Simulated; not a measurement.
# Simulated STM of W(100)-p(2x2)-K surface alloy, part 3 of 3

Aim: Tersoff-Hamann images and vacuum spectra of W(100)-p(2x2)-K surface alloy.

Plane-wave DFT, PBE, built-in PAW (the session's first sound run).

So far, work function, upper face (eV): step 2 (relaxation) 2.69.

## 3. Band densities for the images (continued)

Level of this step: plane-wave DFT, PBE, built-in PAW; Tersoff-Hamann images.

Band density in the ca plane at fractional y = 0.500, with atoms of W and K within 0.2 Å of it.

Ten steps, logarithmic in the rise over the least value, from '0' (0.00 Å⁻³) to '9' (0.24 Å⁻³), each cell a mean:
```
89999743467776545898998654321100000000000000
89999743456665434678876554321100000000000000
78877543445554334677655443321100000000000000
67665333344554444566544333221100000000000000
67665433344555555555443322211100000000000000
78877643345555555444332111111100000000000000
89999754456666665433321122111000000000000000
89999854477777665332211344300000000000000000
89999754578777665322211344300000000000000000
89999754467776665433221233200000000000000000
78888653345666655443332111111000000000000000
67766543344555555554433222111100000000000000
67654333344555445555543332221100000000000000
77765433445554334666654443221100000000000000
78888643456665334677766544321100000000000000
89999753467776435788987654321100000000000000
79999743467677546898898754321100000000000000
```
Columns run along c (16.0 Å, from fractional 0.31 to 0.97 of the cell), rows up along a (6.3 Å). Atoms in or near the plane, at fractional coordinates: W at (0.35, 0.00), W at (0.35, 0.50), W at (0.48, 0.00), W at (0.48, 0.50), W at (0.60, 0.00), K at (0.68, 0.50).

By hand: a state at energy E under a flat barrier decays with κ = 0.512 √(barrier in eV) Å⁻¹. For the window at +0.1 V the mean barrier is 2.73 − (+0.05) = 2.68 eV, so κ = 0.84 Å⁻¹ for states at the zone centre; the fit gives 0.85 Å⁻¹. The two agree.

Over the biases and setpoints the corrugation runs from 0.068 to 0.36 Å.

## 4. A changed input

A run with a changed input: it repeats the earlier run that gave the images with kpoints.mp_grid.grid from [10, 10, 1] to [3, 3, 1]; its output block differs too.

The input, input.yaml:

```yaml
crystal:
  lattice:
    - [6.32, 0.0, 0.0]
    - [0.0, 6.32, 0.0]
    - [0.0, 0.0, 24.276]
  atoms:
    - { symbol: W, position: [0.0, 0.0, 0.350140056] }
    - { symbol: W, position: [0.0, 0.5, 0.350140056] }
    - { symbol: W, position: [0.5, 0.0, 0.350140056] }
    - { symbol: W, position: [0.5, 0.5, 0.350140056] }
    - { symbol: W, position: [0.25, 0.25, 0.4152249135] }
    - { symbol: W, position: [0.25, 0.75, 0.4152249135] }
    - { symbol: W, position: [0.75, 0.25, 0.4152249135] }
    - { symbol: W, position: [0.75, 0.75, 0.4152249135] }
    - { symbol: W, position: [0.0, 0.0, 0.4821051302] }
    - { symbol: W, position: [0.0, 0.5, 0.479930759] }
    - { symbol: W, position: [0.5, 0.0, 0.479930759] }
    - { symbol: W, position: [0.5, 0.5, 0.4807038816] }
    - { symbol: W, position: [0.2515724854, 0.2515724854, 0.5479832087] }
    - { symbol: W, position: [0.2515724854, 0.7484275146, 0.5479832087] }
    - { symbol: W, position: [0.7484275146, 0.2515724854, 0.5479832087] }
    - { symbol: W, position: [0.7484275146, 0.7484275146, 0.5479832087] }
    - { symbol: W, position: [0.0, 0.0, 0.6071363805] }
    - { symbol: W, position: [0.0, 0.5, 0.6040836786] }
    - { symbol: W, position: [0.5, 0.0, 0.6040836786] }
    - { symbol: K, position: [0.5, 0.5, 0.6779381608] }
kpoints:
  mp_grid: { grid: [3, 3, 1] }
hamiltonian:
  xc: pbe
scf:
  occupations: { method: fermi_dirac, width: 0.05 }
  convergence: { dr2_threshold: 1.0e-09 }
  n_extra_bands: 38
efield:
  axis: 3
  dipole_correction: true
  ramp_position: 0.97
  ramp_width: 0.06
output:
  band_densities: [{ e_range: [-0.5, 0] }, { e_range: [0, 0.5] }]
  write_potential: true
  write_density: true
  volumetric_format: npy
```

Launch:

```bash
dft run input.yaml --threads 8 --pin off --max-ram 12288MiB --backend cpu --events-out ev --progress --plain --runs-dir out
```

Numbers of over 12 decimals in the logs are rounded to 6 here.

Log:

```text
[...]
Crystal: 20 atoms, lattice volume = 969.642 Å³
Basis set: ecut = 420 eV, 19021 PW (Γ)
Bands: 176, of which v1, the nominal top of the filled ones, is band 138 counted from 1 (137 counted from 0)
Symmetry: 8 space group operations
[...]
k-points: 3 of 9
[...]
SCF iter   1: F=—  HF=-198830.534112 eV  |F-HF|=—  |Δ(HF+E_count)|=         —  Δρ=6.32e-3  dr2=2.39e0  ethr=1.77e-3  p=0.462 e·Å  D=8.61e-2 V/Å  ΔV_dip=-2.09 eV  dr2_dipole=6.84e-1  V_vac-E_F(+/−)=2.33/4.42 eV  ⟨swp⟩=11.0  Hψ=2621  notcnv=0  defer=24
[...]
SCF iter  12: F=-198830.374878 eV  HF=-198830.374878 eV  |F-HF|=3.78e-10  |Δ(HF+E_count)|=   1.54e-9  Δρ=1.31e-7  dr2=4.82e-10  ethr=1.00e-12  p=0.330 e·Å  D=6.16e-2 V/Å  ΔV_dip=-1.50 eV  dr2_dipole=5.73e-11  V_vac-E_F(+/−)=2.69/4.18 eV  ⟨swp⟩=14.7  Hψ=2000  notcnv=0
SCF 1 converged in 12 iterations: F = -198830.374878 eV  dr2 = 4.82e-10
[...]
SCF converged after 12 iterations
Free energy (F): -198830.374878 eV
[...]
Internal energy: -198830.198782 eV  (E = F + TS)
E sigma→0 (E₀):  -198830.286830 eV
Entropy (-TS):   -0.176096 eV (-8.805 meV/atom)
Fermi energy:    4.960872 eV
Dipole field:    D = 0.061644 V/Å  (p = 0.330326 e·Å, saw-weighted, corrected)
Work function:   Φ+ = 2.6876 eV   Φ− = 4.1841 eV
[...]
--- Band table (eV) ---
  k-point 0: bands = [... 134 lower, 4.8133, 4.8188, 4.9892, 5.0189, 5.1422, 5.1422, 5.1851, 5.7946, ... 34 higher]
  k-point 1: bands = [... 134 lower, 4.7456, 4.7939, 5.0017, 5.1176, 5.1897, 5.2381, 5.2947, 5.5123, ... 34 higher]
  k-point 2: bands = [... 134 lower, 4.6136, 4.6336, 4.7889, 4.8575, 4.9262, 5.0229, 5.0598, 5.0966, ... 34 higher]
--- Band densities, each state counted as filled ---
  window                                       electrons  max residual (eV)  cut levels
  e_range: [-0.5, 0]                           11.111111             2.6e-6           0
  e_range: [0, 0.5]                            10.000000             1.8e-5           0
```

Elapsed: 12 s, on 8 threads of AMD EPYC 7B13 (Zen 3), shared host; peak memory 2.5 GiB.

```tsv
quantity	this run	earlier run	difference
work function, upper face (eV)	2.688	2.734	-0.047
work function, lower face (eV)	4.184	4.206	-0.022
dipole along the normal (e·Å)	0.3303	0.3248	0.0055
decay constant at -0.5 V (Å⁻¹)	0.8362	0.8399	-0.0038
corrugation at -0.5 V, setpoint from 3 Å (Å)	0.2312	0.2841	-0.053
decay constant at +0.5 V (Å⁻¹)	0.8229	0.8207	0.0022
corrugation at +0.5 V, setpoint from 3 Å (Å)	0.07333	0.1205	-0.047
```

What moves beyond 0.01 in its unit (for the dipole 0.5 % and 5e-5 e·Å, for corrugations under 0.1 Å a tenth of their size): corrugation at -0.5 V, setpoint from 3 Å (-0.053 Å), corrugation at +0.5 V, setpoint from 3 Å (-0.0472 Å), work function, upper face (-0.0466 eV), dipole along the normal (+0.00548 e·Å) and work function, lower face (-0.0218 eV).

The change shows in the results, which are not taken further.

## 5. The same run with other settings: crystal.symmetry = {"detect": false}

Another changed input: it repeats the earlier run that gave the images with crystal.symmetry to detect: false; its output block differs too.

input.yaml, as its differences from that of step 4:

```diff
@@ -26,4 +26,5 @@
     - { symbol: K, position: [0.5, 0.5, 0.6779381608] }
+  symmetry: { detect: false }
 kpoints:
-  mp_grid: { grid: [3, 3, 1] }
+  mp_grid: { grid: [10, 10, 1] }
 hamiltonian:
```

Log:

```text
[...]
Crystal: 20 atoms, lattice volume = 969.642 Å³
Basis set: ecut = 420 eV, 19021 PW (Γ)
Bands: 176, of which v1, the nominal top of the filled ones, is band 138 counted from 1 (137 counted from 0)
Symmetry: 1 space group operations
k-points: 52 of 100 (time reversal used)
[...]
SCF iter   1: F=—  HF=-198830.587986 eV  |F-HF|=—  |Δ(HF+E_count)|=         —  Δρ=6.09e-3  dr2=2.21e0  ethr=1.77e-3  p=0.462 e·Å  D=8.61e-2 V/Å  ΔV_dip=-2.09 eV  dr2_dipole=6.22e-1  V_vac-E_F(+/−)=2.37/4.46 eV  ⟨swp⟩=9.7  Hψ=43317  notcnv=0  defer=362
[...]
SCF iter  12: F=-198830.443828 eV  HF=-198830.443828 eV  |F-HF|=1.75e-10  |Δ(HF+E_count)|=  3.49e-10  Δρ=1.07e-7  dr2=3.97e-10  ethr=1.00e-12  p=0.325 e·Å  D=6.06e-2 V/Å  ΔV_dip=-1.47 eV  dr2_dipole=1.89e-13  V_vac-E_F(+/−)=2.73/4.21 eV  ⟨swp⟩=15.3  Hψ=33861  notcnv=0
SCF 1 converged in 12 iterations: F = -198830.443828 eV  dr2 = 3.97e-10
[...]
WARN: The input density's exchange-correlation potential varies sharply where the density is thin. Do not read a vacuum level from v_tot or v_xc, or from such a field of the output density. On a cell that repeats whose density bears no net charge and no dipole along the vacuum's axis use v_es (v_loc + v_h of the components); under efield.dipole_correction with no amplitude use v_es + v_field, which holds any external [...]
SCF converged after 12 iterations
Free energy (F): -198830.443828 eV
[...]
Internal energy: -198830.249388 eV  (E = F + TS)
E sigma→0 (E₀):  -198830.346608 eV
Entropy (-TS):   -0.194440 eV (-9.722 meV/atom)
Fermi energy:    4.920431 eV
Dipole field:    D = 0.060622 V/Å  (p = 0.324847 e·Å, saw-weighted, corrected)
Work function:   Φ+ = 2.7341 eV   Φ− = 4.2058 eV
[...]
--- Band table (eV; the first three rows and the last of 52) ---
  k-point 0: bands = [... 134 lower, 4.8215, 4.8238, 4.9851, 5.0241, 5.1525, 5.1525, 5.1897, 5.7982, ... 34 higher]
  k-point 1: bands = [... 134 lower, 4.7734, 4.8393, 4.9775, 5.0601, 5.0948, 5.2834, 5.2915, 5.6633, ... 34 higher]
  k-point 2: bands = [... 134 lower, 4.7793, 4.8288, 4.9428, 4.9801, 5.1687, 5.2659, 5.4359, 5.5774, ... 34 higher]
  k-point 51: bands = [... 134 lower, 4.6440, 4.7306, 4.7477, 4.7477, 4.7507, 4.8764, 4.8764, 4.8794, ... 34 higher]
--- Band densities, each state counted as filled ---
  window                                       electrons  max residual (eV)  cut levels
  e_range: [-0.5, 0]                           11.520000             2.9e-6           0
  e_range: [0, 0.5]                             8.560000             3.2e-5           0
```

Elapsed: 2.4 min, on 8 threads; peak memory 9.4 GiB.

Tip height over the top atom over a1 and a2. Constant current at the density 1.911e-04 e/Å^3, sample bias -0.5 V.

Ten even steps from '_' (2.79 Å) to '@' (3.08 Å):
```
______..::==++**##%%%%%%%%%%##**++==--::..____
____..::--==++**##%%%%%%%%%%####++==--::..____
......::--==++**##%%%%@@%%%%%%##**++==--::....
::::::--==++**####%%%%@@@@%%%%##**++==----::::
------==++++**##%%%%@@@@@@%%%%####**++====----
====++++****##%%%%@@@@@@@@@@%%%%####**++++====
++++******##%%%%%%@@@@@@@@@@@@%%%%####****++++
****######%%%%%%@@@@@@@@@@@@@@@@%%%%########**
######%%%%%%@@@@@@@@@@@@@@@@@@@@@@%%%%%%%%####
%%%%%%%%%%@@@@@@@@@@@@@@@@@@@@@@@@@@%%%%%%%%%%
%%%%%%@@@@@@@@@@@@@@@@@@@@@@@@@@@@@@@@@@%%%%%%
%%%%%%@@@@@@@@@@@@@@@@@@@@@@@@@@@@@@@@@@@@%%%%
%%%%%%%%@@@@@@@@@@@@@@@@@@@@@@@@@@@@@@%%%%%%%%
%%%%%%%%%%%%@@@@@@@@@@@@@@@@@@@@@@@@%%%%%%%%%%
########%%%%%%@@@@@@@@@@@@@@@@@@%%%%%%########
********####%%%%@@@@@@@@@@@@@@%%%%%%####******
++++++++**####%%%%@@@@@@@@@@@@%%%%##****++++++
========++**####%%%%@@@@@@@@%%%%##**++++======
::::----==++**##%%%%@@@@@@%%%%##****++==----::
....::::--==++**##%%%%@@@@%%%%##**++==--::::..
____..::--==++**##%%%%%%%%%%####**++--::....__
______..::==++**##%%%%%%%%%%##**++==--::..____
______..::==++**##%%%%%%%%%%##**++==--::..____
```
Columns: a1 from 0 to 0.978; rows upwards: a2 from 0 to 0.978.

Tip height over the top atom over a1 and a2. Constant current at the density 1.161e-04 e/Å^3, sample bias +0.5 V.

Ten even steps from '_' (2.92 Å) to '@' (3.04 Å):
```
@@@@@@@@@@%%%%%%%%%%%%%%%%%%%%%%%%%%%%@@@@@@@@
@@@@@@@@%%%%%%%%%%%%%%%%%%%%%%%%%%%%%%@@@@@@@@
@@@@@@%%%%%%%%####################%%%%%%@@@@@@
@@@@%%%%%%######**************######%%%%%%@@@@
%%%%%%%%####******++++++++++++****####%%%%%%%%
%%%%%%####****++++============++++**####%%%%%%
%%%%%%####**++====------------==++++**####%%%%
%%%%%%##**++==----::::::::::::--==++**####%%%%
%%%%%%##**++==--::..........::::--==++**##%%%%
%%%%%%##**++==::::..______....::--==++**##%%%%
%%%%%%##**++--::..__________..::--==++**##%%%%
%%%%%%##**++--::..__________..::--==++**##%%%%
%%%%%%##**++--::....________..::--==++**##%%%%
%%%%%%##**++==--::....____....::--==++**##%%%%
%%%%%%##**++==--::::......::::--==++****##%%%%
%%%%%%##****++==----::::::::----==++**####%%%%
%%%%%%####**++++====------======++****##%%%%%%
%%%%%%%%####****++++++++++++++++****####%%%%%%
@@%%%%%%######******************######%%%%%%@@
@@@@@@%%%%%%########################%%%%%%@@@@
@@@@@@@@%%%%%%%%%%%%%%%%%%%%%%%%%%%%%%%%@@@@@@
@@@@@@@@%%%%%%%%%%%%%%%%%%%%%%%%%%%%%%@@@@@@@@
@@@@@@@@@@%%%%%%%%%%%%%%%%%%%%%%%%%%%%@@@@@@@@
```
Columns: a1 from 0 to 0.978; rows upwards: a2 from 0 to 0.978.

```tsv
quantity	this run	earlier run	difference
work function, upper face (eV)	2.734	2.734	-1.6e-7
work function, lower face (eV)	4.206	4.206	3.5e-7
dipole along the normal (e·Å)	0.3248	0.3248	1.1e-7
decay constant at -0.5 V (Å⁻¹)	0.8399	0.8399	-3.0e-8
corrugation at -0.5 V, setpoint from 3 Å (Å)	0.2841	0.2841	5.0e-8
decay constant at +0.5 V (Å⁻¹)	0.8207	0.8207	-6.2e-8
corrugation at +0.5 V, setpoint from 3 Å (Å)	0.1205	0.1205	6.5e-9
```

Nothing in the table moves by 0.01 in its unit (for the dipole 0.5 % and 5e-5 e·Å).

## 6. What came out

| Quantity | Value |
| --- | --- |
| work function | 2.73 eV |
| filled states, sample bias -0.1 V, setpoint the mean density at 3 Å | corrugation 0.31 Å, highest over W |
| filled states, sample bias -0.1 V, setpoint the mean density at 5 Å | corrugation 0.17 Å, highest over K |
| filled states, sample bias -0.5 V, setpoint the mean density at 3 Å | corrugation 0.28 Å, highest over K |
| filled states, sample bias -0.5 V, setpoint the mean density at 5 Å | corrugation 0.18 Å, highest over K |
| filled states, sample bias -1 V, setpoint the mean density at 3 Å | corrugation 0.29 Å, highest over K |
| filled states, sample bias -1 V, setpoint the mean density at 5 Å | corrugation 0.19 Å, highest over K |
| empty states, sample bias +0.1 V, setpoint the mean density at 3 Å | corrugation 0.36 Å, highest 1.5 Å off the nearest upper atom (W) |
| empty states, sample bias +0.1 V, setpoint the mean density at 5 Å | corrugation 0.24 Å, highest over W |
| empty states, sample bias +0.5 V, setpoint the mean density at 3 Å | corrugation 0.12 Å, highest over W |
| empty states, sample bias +0.5 V, setpoint the mean density at 5 Å | corrugation 0.14 Å, highest over W |
| empty states, sample bias +1 V, setpoint the mean density at 3 Å | corrugation 0.14 Å, highest over W |
| empty states, sample bias +1 V, setpoint the mean density at 5 Å | corrugation 0.068 Å, highest over W |

The bright spots lie over W or, by bias and height, over K in the filled states and over a site between the upper atoms or, by bias and height, over W in the empty states, with corrugations from 0.068 to 0.36 Å. Between 3 and 5 Å the density falls as exp(−2κz) with κ from 0.80 to 0.85 Å⁻¹, so the current drops by a factor of 5.0 to 5.5 per ångström. Windows of 0.1 eV or less hold few states of the mesh, so their images are sensitive to sampling. The Tersoff-Hamann model takes an s-wave tip and leaves out forces between tip and sample. The in-plane cell was held at the value typed in, not relaxed. Spin-orbit coupling is left out, which matters for the bands of elements this heavy.

[Logs are printed without paths, hosts, clocks, repeated set-up lines and the standing remarks that a program may print on its own settings, such as how far it seeks lower states.]

[Hosts, paths, dates, database ids (printed as entryN), source tags and the programs' standing remarks are cut or masked in the printed files.]
